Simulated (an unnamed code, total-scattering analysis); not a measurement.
## aqueous LiCl: neutron diffraction with isotope substitution

Two samples of aqueous LiCl (28 H2O, 4 Li+ and 4 Cl-; O 30.4, H 60.9, Li 4.3, Cl 4.3 atom %; 330 K, fixed volume (mean pressure 0.9 GPa); ρ₀ = 0.0945 Å⁻³) differ only in the isotope of H: D (b = 6.6681 fm) and H (b = -3.7395 fm). Other lengths: O 5.8037, Li -1.93, Cl 9.5792 fm. The data are simulated by ab initio molecular dynamics with the unnamed code (PBE, plane waves, PAW default files, Langevin thermostat, no spin, fixed volume, H with the mass of D). The average runs over 0.73 ps of 92 atoms, so shells between rare elements are rough. Mean temperature 329 K, largest m.s.d. 0.76 Å², energy drift +1 meV an atom (last third less first, no steady trend), Langevin friction 10 ps⁻¹; the first quarter of the run is discarded. Start: last frame of a classical run of this cell at the same density and temperature. So short a stretch relaxes bonds and nearest shells but still remembers its start. It is a liquid as far as so short a run tells. The partials come from the cell's reciprocal vectors below 4 Å⁻¹ and from g(r) above; absorption, incoherent and inelastic scattering are left out. F(Q) = Σ ci cj bi bj (Sij − 1), in barn per steradian and atom:

```csv
Q (Å⁻¹),2H,1H,difference
0.9,-0.342,-0.216,-0.126
1.2,-0.181,-0.199,0.018
1.5,-0.154,-0.181,0.027
1.8,0.257,-0.167,0.423
2.1,0.395,-0.134,0.529
2.4,0.241,-0.063,0.303
2.7,-0.027,0.002,-0.029
3.0,-0.102,0.024,-0.126
3.3,-0.081,0.007,-0.088
3.6,-0.067,0.004,-0.070
3.9,-0.012,-0.005,-0.008
4.2,-0.039,0.020,-0.059
4.5,-0.069,0.054,-0.123
4.8,-0.093,0.075,-0.168
5.1,-0.097,0.075,-0.172
5.4,-0.076,0.061,-0.137
5.7,-0.041,0.040,-0.081
6.0,-0.009,0.018,-0.027
6.3,0.009,-0.002,0.010
6.6,0.012,-0.016,0.028
6.9,0.011,-0.028,0.038
7.2,0.015,-0.036,0.051
7.5,0.028,-0.039,0.067
7.8,0.045,-0.037,0.081
8.1,0.059,-0.031,0.090
8.4,0.067,-0.024,0.090
8.7,0.063,-0.017,0.081
9.0,0.049,-0.011,0.059
9.3,0.027,-0.003,0.030
9.6,0.006,0.005,0.001
9.9,-0.014,0.012,-0.026
10.2,-0.034,0.017,-0.050
10.5,-0.049,0.019,-0.068
10.8,-0.056,0.018,-0.074
```

The first difference in real space, ΔG(r), in barn (from the pair functions, so without the broadening of a finite Q range):

```tsv
r (Å)	first difference G(r)
0.50	-0.377
0.58	-0.377
0.66	-0.377
0.74	-0.377
0.82	-0.377
0.90	-0.163
0.98	7.150
1.06	0.340
1.14	-0.376
1.22	-0.377
1.30	-0.377
1.38	-0.373
1.46	-0.252
1.54	0.049
1.62	0.006
1.70	-0.161
1.78	-0.161
1.86	-0.154
1.94	-0.178
2.02	-0.177
2.10	-0.082
2.18	-0.034
2.26	-0.061
2.34	-0.126
2.42	-0.167
2.50	-0.207
2.58	-0.211
2.66	-0.221
2.74	-0.192
2.82	-0.161
2.90	-0.092
2.98	-0.047
3.06	0.018
3.14	0.065
3.22	0.086
3.30	0.117
3.38	0.134
3.46	0.132
3.54	0.139
```

Q: What does the difference say of the neighbours of H?

Pairs without H cancel. ΔG(r) = Σ W [g(r) − 1] with W = 2 c(H) c(j) b(j) Δb, and c(H)² (b₁² − b₂²) for H–H: H–O 0.2238, H–H 0.1129, H–Li -0.0106, H–Cl 0.0528 barn. At small r, ΔG → −ΣW = -0.379; in this finite cell the H–H term carries (N − 1)/N with N = 56 atoms of H, which gives -0.377.

The first feature, at 0.98 Å, is H–O. n = 4πρ₀ c(O)/W ∫ r² [ΔG − ΔG(0)] dr up to 1.26 Å gives 1.0 O around each H; the coordinates give 1.00 up to 1.26 Å.

Shells of H from the coordinates: O–H at 0.98 Å, 1.0 neighbours to 1.26 Å; H–H at 1.56 Å, 1.0 neighbours to 1.84 Å; H–Cl at 2.19 Å, 0.4 neighbours to 2.96 Å; H–Li at 2.56 Å, 0.6 neighbours to 3.10 Å (first peaks with a usable minimum only). Counts average over all H, whatever molecule they sit on, and second peaks of a pair (H two bonds away, hydrogen bonds) add features between 1.5 and 2.5 Å that aren't listed. The structure is taken to be the same for both isotopes, which holds least well for H and D.

Run time: 48 min on 4 threads of Arm Neoverse V2, shared host (unnamed code, dynamics of 972 steps, PBE, LiH14ClO7, 92 atoms, k-mesh 1×1×1, cutoff 420 eV).

[Logs are printed without paths, hosts, clocks, repeated set-up lines and the standing remarks that a program may print on its own settings, such as how far it seeks lower states.]
